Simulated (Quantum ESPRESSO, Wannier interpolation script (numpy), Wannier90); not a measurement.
# Berry curvature and Hall response of 1T VSSe monolayer, part 3 of 3

Wanted: a Wannier model of 1T VSSe monolayer with spin–orbit coupling, checked against the run, and its Hall response.

Quantum ESPRESSO and Wannier90; PBE, plane waves, spinors with spin–orbit coupling; Wannier interpolation.

So far. Step 3 (Relaxation): Over 3 geometries the lattice constant goes from 3.269 to 3.268 Å and the thickness between the outer atoms from 3.04 to 3.04 Å; the total force ends at 0.01 eV/Å. Step 4 (The state with spin–orbit coupling): The largest moment ends at 0.68 μB, far under the largest typed one.

## 10. Berry-phase sums

Level of this step: Wannier interpolation of PBE plane-wave DFT on spinors with spin-orbit coupling, PseudoDojo norm-conserving fully relativistic potentials; rigid bands, intrinsic parts; majority spin along the axis (Wannier interpolation script (numpy)).

Now the model is summed over the zone. Several meshes show the convergence; the finer ones use the symmetry of the state to skip equivalent points.

A script takes Wannier90's subspace and gauge as they are, with no iterations of its own, and reads the exact spin matrices. Pairs of states closer than 0.02 eV are damped in the spin and orbital sums (the key broadening serves the optics alone). Meshes are rounded to multiples of the Wannier mesh, and the results are averaged over the point group, which imposes its zeros and equalities. The cell holds 16.1 Å along the normal, vacuum included. Logs give S/cm of that cell; tables and results give the sheet's conductance, and components with a current or field along the normal have no meaning. The axis is that of the majority spin, which the programs print as a positive magnetization.

File berry.in:

```
seed = w
model = wannier90
reduce_mesh = true
fermi_energy = 0.58897
temperature = 100
threads = 4
electrons = 17
moments = -0.000 -0.000 0.684  -0.000 0.000 -0.021  -0.000 0.000 -0.060
meshes = 60 60 1  125 125 1  185 185 1
outer_window = -14.07 22.7
frozen_window = -14.07 3.59
broadening = 0.1
plane = -0.5 -0.5 -0.0  1 0 0  0 1 0
plane_points = 61
node_window = 0.2
node_mesh = 14
filled_bands = 17
```

Run with:

```sh
python berry.py berry.in
```

Log:

```text
Wannier interpolation of Berry-phase quantities

 bands 94, functions 28, k-points 25 (5 5 1), neighbours 8
 states in the outer window: 80 to 92; frozen: 22 to 25
 subspace: Omega_I = 26.7628 A^2 [...]; least singular value of the projections 1.84e-01; [...]; share on the trial orbitals 0.9284
 total spread 38.3934 A^2
   n      centre (A)                     spread (A^2)
   1    0.0000    0.0000    7.0632     2.1672
   2    0.0000    0.0000    7.0122     2.2282
   3    0.0000    0.0000    8.1069     0.9292
   4    0.0000    0.0000    8.1046     1.0444
   5    0.0000   -0.0074    8.0957     0.9265
   6    0.0000   -0.0082    8.0920     0.9273
[...]
sums are averaged over 6 operations of the point group (3 with time reversal)
 Fermi level of the model for 17 electrons at 100 K: 0.6436 eV (+55 meV from the typed one)
 model ready after 2 s

 anomalous Hall conductivity at the Fermi level (S/cm)
   mesh            T = 0: yz          zx          xy    |  T: yz          zx          xy       seconds   points summed
   60   60    1          0.0         0.0        54.4  |         0.0         0.0        55.1       1.5      3600
  125  125    1          0.0         0.0        57.9  |         0.0         0.0        55.0       1.3      2925
  185  185    1          0.0         0.0        52.4  |         0.0         0.0        54.4       2.5      6175
 mesh 60 60 1: spin Hall z:xy x:yz y:zx      17.4       0.1      -1.3; orbital    -318.4       1.7     588.8; Nernst   0.000   0.000   0.049
 mesh 125 125 1: spin Hall z:xy x:yz y:zx      17.4       0.1      -1.3; orbital    -317.4       1.7     588.4; Nernst   0.000   0.000  -0.014
 mesh 185 185 1: spin Hall z:xy x:yz y:zx      17.1       0.1      -1.3; orbital    -318.0       1.7     589.6; Nernst   0.000   0.000   0.021
 largest part removed by the averaging on the shifted mesh 60 60 1 (noise of model and mesh): ahc 0, shc 0, ohc 5

 at the Fermi level, T = 100 K: states below 17.000, density of states 1.238 /eV a cell
 anomalous Nernst conductivity yz zx xy (A/(m K)):     0.000     0.000     0.021
 plasma energies xx yy zz (eV):    2.111    2.111    0.000
 spin moment of the model (muB):    0.000    0.000    0.729
 orbital moment about the atoms (muB):   0.0000   0.0000  -0.0060
 spin Hall conductivity ((hbar/e) S/cm); rows current, columns field
   x         3.6        0.0        0.0
             0.0       -3.6        0.1
             0.0        1.3        0.0
   y         0.0       -3.6       -0.1
            -3.6        0.0        0.0
            -1.3        0.0        0.0
   z         0.0       17.1        0.0
           -17.1        0.0        0.0
             0.0        0.0        0.0
 orbital (atom-centred) Hall conductivity ((hbar/e) S/cm); rows current, columns field
   x       -49.0        0.0        0.0
             0.0       49.0        1.7
             0.0     -589.6        0.0
   y         0.0       49.0       -1.7
            49.0        0.0        0.0
           589.6        0.0        0.0
   z         0.0     -318.0        0.0
           318.0        0.0        0.0
             0.0        0.0        0.0
 Berry curvature dipole D_ab:   0.0000   0.0025   0.0000  -0.0025   0.0000   0.0000   0.0000   0.0000   0.0000

[...]
curvature map on 61 x 61 points: largest |Omega| x y z (A^2)        3.7        3.7      141.9

 touching points of neighbouring bands within 0.2 eV: 0 found (0 s; the search isn't exhaustive)
    k (fractional)              lower band  E-EF (eV)  Chern number

 hybrid Wannier centres of the lowest 17 bands of the model
   normal  place   least direct gap (eV)   Chern number
   b3      0.0          0.137                  0

 done after 10 s
```

Elapsed: 10 s, on 4 threads of Arm Neoverse V1, shared host; peak memory 0.19 GiB.

Counting electrons on the dense mesh moves the Fermi energy by +55 meV from the typed one; the mesh and smearing of the self-consistent run and the miss of the model all enter. All sums of the script use the moved value.

The model follows the run's bands within 1.5 eV of the Fermi energy to 8.8 meV r.m.s. and 36 meV at worst, inside the 50 and 400 meV that were set as limits.

On the meshes from coarse to fine the Hall conductance at 100 K reads 0.228, 0.228 and 0.226 e²/h. The last step changes it by about 1 %, so at the Fermi energy the sum has settled for this model.

On the meshes from coarse to fine the spin Hall component z:xy at 100 K reads 0.072, 0.072 and 0.071 (hbar/e) e²/h. The value is small, and the last step changes it by about 0.001.

Table of hybrid Wannier centre by k along the second vector; 7 of 17 lines; values in fraction of the first vector:

```tsv
k along the second vector	1	2	3	4	5	6	7
0.000	0.025	0.028	0.039	0.052	0.274	0.295	0.322
0.033	0.014	0.066	0.2	0.286	0.295	0.318	0.338
0.083	0.015	0.108	0.225	0.297	0.301	0.315	0.336
0.117	0.01	0.131	0.23	0.3	0.303	0.32	0.335
0.167	0.157	0.238	0.304	0.309	0.328	0.333	0.362
0.200	0.171	0.243	0.305	0.312	0.332	0.332	0.355
0.233	0.186	0.249	0.305	0.312	0.332	0.334	0.357
0.283	0.207	0.259	0.304	0.307	0.333	0.334	0.382
0.317	0.015	0.22	0.266	0.303	0.304	0.333	0.334
0.367	0.062	0.236	0.276	0.298	0.302	0.334	0.337
0.400	0.091	0.245	0.282	0.297	0.301	0.334	0.34
0.433	0.12	0.253	0.286	0.296	0.301	0.335	0.344
0.483	0.147	0.26	0.289	0.297	0.301	0.335	0.348
0.517	0.149	0.26	0.289	0.297	0.301	0.335	0.348
0.567	0.127	0.254	0.286	0.297	0.301	0.335	0.343
0.600	0.101	0.246	0.282	0.297	0.302	0.335	0.34
0.633	0.069	0.237	0.276	0.298	0.303	0.334	0.336
0.683	0.221	0.266	0.301	0.304	0.333	0.334	0.401
0.717	0.208	0.258	0.304	0.305	0.333	0.334	0.376
0.767	0.189	0.248	0.305	0.309	0.332	0.334	0.354
0.800	0.175	0.241	0.305	0.309	0.331	0.333	0.353
0.833	0.162	0.235	0.304	0.307	0.327	0.333	0.36
0.883	0.138	0.226	0.301	0.302	0.318	0.335	0.381
0.917	0.116	0.217	0.298	0.298	0.313	0.336	0.398
0.967	0.006	0.069	0.165	0.28	0.296	0.317	0.338
1.000	0.025	0.028	0.039	0.052	0.274	0.295	0.322
```

The flow of the hybrid Wannier centres of the lowest 17 bands gives Chern number 0; the Fermi energy cuts bands, so no quantised response follows.

T = 100 K, mesh [185, 185, 1]. Table of anomalous Hall conductivity, xy by shift of the Fermi energy, zero at the neutral filling:

```tsv
shift of the Fermi energy (eV)	anomalous Hall conductivity, xy (e²/h)
-1.50	0.117
-1.35	0.021
-1.20	0.001
-1.05	0.019
-0.95	-0.039
-0.80	-0.459
-0.65	0.041
-0.50	0.213
-0.35	-0.033
-0.20	0.07
-0.05	0.231
0.00	0.226
0.05	0.21
0.20	0.074
0.35	-0.012
0.50	0.718
0.65	0.857
0.80	-0.582
0.95	-0.134
1.05	-0.317
1.20	-0.2
1.35	-0.717
1.50	-0.255
```

T = 100 K, mesh [185, 185, 1]. Table of spin Hall conductivity, z:xy by shift of the Fermi energy, zero at the neutral filling:

```tsv
shift of the Fermi energy (eV)	spin Hall conductivity, z:xy ((hbar/e) e²/h)
-1.50	0.123
-1.40	0.088
-1.30	0.096
-1.20	0.101
-1.10	0.035
-1.00	0.11
-0.90	0.115
-0.80	0.072
-0.65	0.086
-0.55	0.053
-0.45	0.063
-0.35	0.012
-0.25	-0.181
-0.15	0.07
-0.05	0.075
0.00	0.071
0.05	0.061
0.15	0.015
0.25	-0.063
0.35	-0.022
0.45	-0.018
0.55	-0.109
0.65	0.194
0.80	0.519
0.90	-0.004
1.00	-0.101
1.10	-0.164
1.20	-0.112
1.30	-0.234
1.40	-0.024
1.50	-0.128
```

Sign(Ω) log10(1 + |Ω|/Å²), Ω along z of the filled states over k along [1.0, 0.0, 0.0] and k along [0.0, 1.0, 0.0].

Ten even steps from '_' (-0.76) to '@' (0.61), each cell a mean:
```
++----------==++++==--------==**######**==========****####**
##**==------::::--::::------==**####**++--==++++++====****##
####**++====--::::::::--======**######++--==++++++++====++##
####****++==++--::::::::==++==******##**====++++++++++====**
++%%##**++++++++==::..::--++++**++**##%%**==++++++++++++++==
==##%%%%##++==++**==--::--++**====**##%%%%++==++++++++++++==
++##%%%%%%%%##++++********####++++##%%%%%%%%**++============
##%%%%%%@@@@@@%%**++##%%%%%%%%**++##@@@@@@%%%%%%##**++++++**
##########%%@@%%##++++%%@@@@@@##++**%%@@%%%%##########****##
####****++++******++==**##__::==**==++******++++****########
**********++====++++**##++__**==::##****++====++************
==============++**##%%%%@@--==**..##@@%%##****++============
--------====++======++##%%@@++..__%%@@%%##++============----
----------------::::::--**%%@@##**##%%%%##++::::::----------
====++++==--::::::....::==**##**====++**##**--....::::::::--
************++==::::::::--++**++++****++++**++--::::::::--++
****++++++++****++::::--==++++==++##%%%%**++++++==--::::--**
****++++++++++++**==::--==++==++++##@@@@%%**==++====--::::==
==****++++++++++****--------==**++**%%@@@@%%**++**++==------
--==****++++++++****==------==******##%%%%%%%%##****++==----
----==++**++++++****==------==**######%%%%##%%%%##**##**==--
--------==++******++------::==**########**++++++########**==
```
Columns: k along [1.0, 0.0, 0.0] from -0.5 to 0.5; rows upwards: k along [0.0, 1.0, 0.0] from -0.5 to 0.5.

## 11. By hand

The log gives 54.4 S/cm for a cell 16.06 Å high. A sheet's conductance is that value times the height: 54.4 S/cm × 16.06×10⁻⁸ cm = 0.874×10⁻⁵ S. One quantum is e²/h = 3.874×10⁻⁵ S, so the sheet carries 0.226 e²/h, whatever the vacuum.

## 12. Outcome

- state: ferromagnetic
- anomalous Hall conductivity at 100 K, σ_xy: 0.226 e²/h
- anomalous Nernst conductivity at 100 K: 0.034 nA/K, in doubt
- spin Hall conductivity z:xy (spin:current,field) at 100 K: 0.071 (hbar/e) e²/h
- Wannier functions: 28, miss along the path 8.8 meV r.m.s. near the Fermi energy
- index from the hybrid centres: Chern number 0

**Reading.** At 100 K the intrinsic Hall conductivity of the sheet is 0.226 e²/h. The spin Hall conductivity z:xy is 0.071 (hbar/e) e²/h. Within ±1.0 eV this spin Hall component is largest in size, about 0.65, with the Fermi energy shifted by 0.75 eV, and it changes sign in that range; away from zero shift the mesh wasn't checked. The flow of the hybrid Wannier centres of the lowest 17 bands gives Chern number 0; the Fermi energy cuts bands, so no quantised response follows. In doubt: the Nernst value (not converged in the mesh; not checked against a second model). A shift of the Fermi energy by ±0.1 eV moves the largest component between 0.184 and 0.231 e²/h. The curvature on the map reaches about 142 Å². In the results only the spin Hall component with the spin along the moments is given; where spin–orbit splittings are small, it also hangs on the damping of close pairs (0.02 eV here). Only the intrinsic part is computed; wherever there are carriers, scattering adds side-jump and skew parts of either sign. The moments ended far under the typed ones, so the state and its Hall response may hang strongly on the settings.

[Logs and program files are shortened in this print: banners, set-up blocks, solver, clock and traceback lines can be left out without a mark of their own.]

[Logs are printed without paths, hosts, clocks, repeated set-up lines and the standing remarks that a program may print on its own settings, such as how far it seeks lower states.]

[Hosts, paths, dates, database ids (printed as entryN), source tags and the programs' standing remarks are cut or masked in the printed files.]

[Where a cell is said to come from a database of computed structures, the database is the Materials Project.]

[Lattice constants of own cells that a recipe calls measured were typed without a cited source.]

[This study's Quantum ESPRESSO runs used version 7.5.]
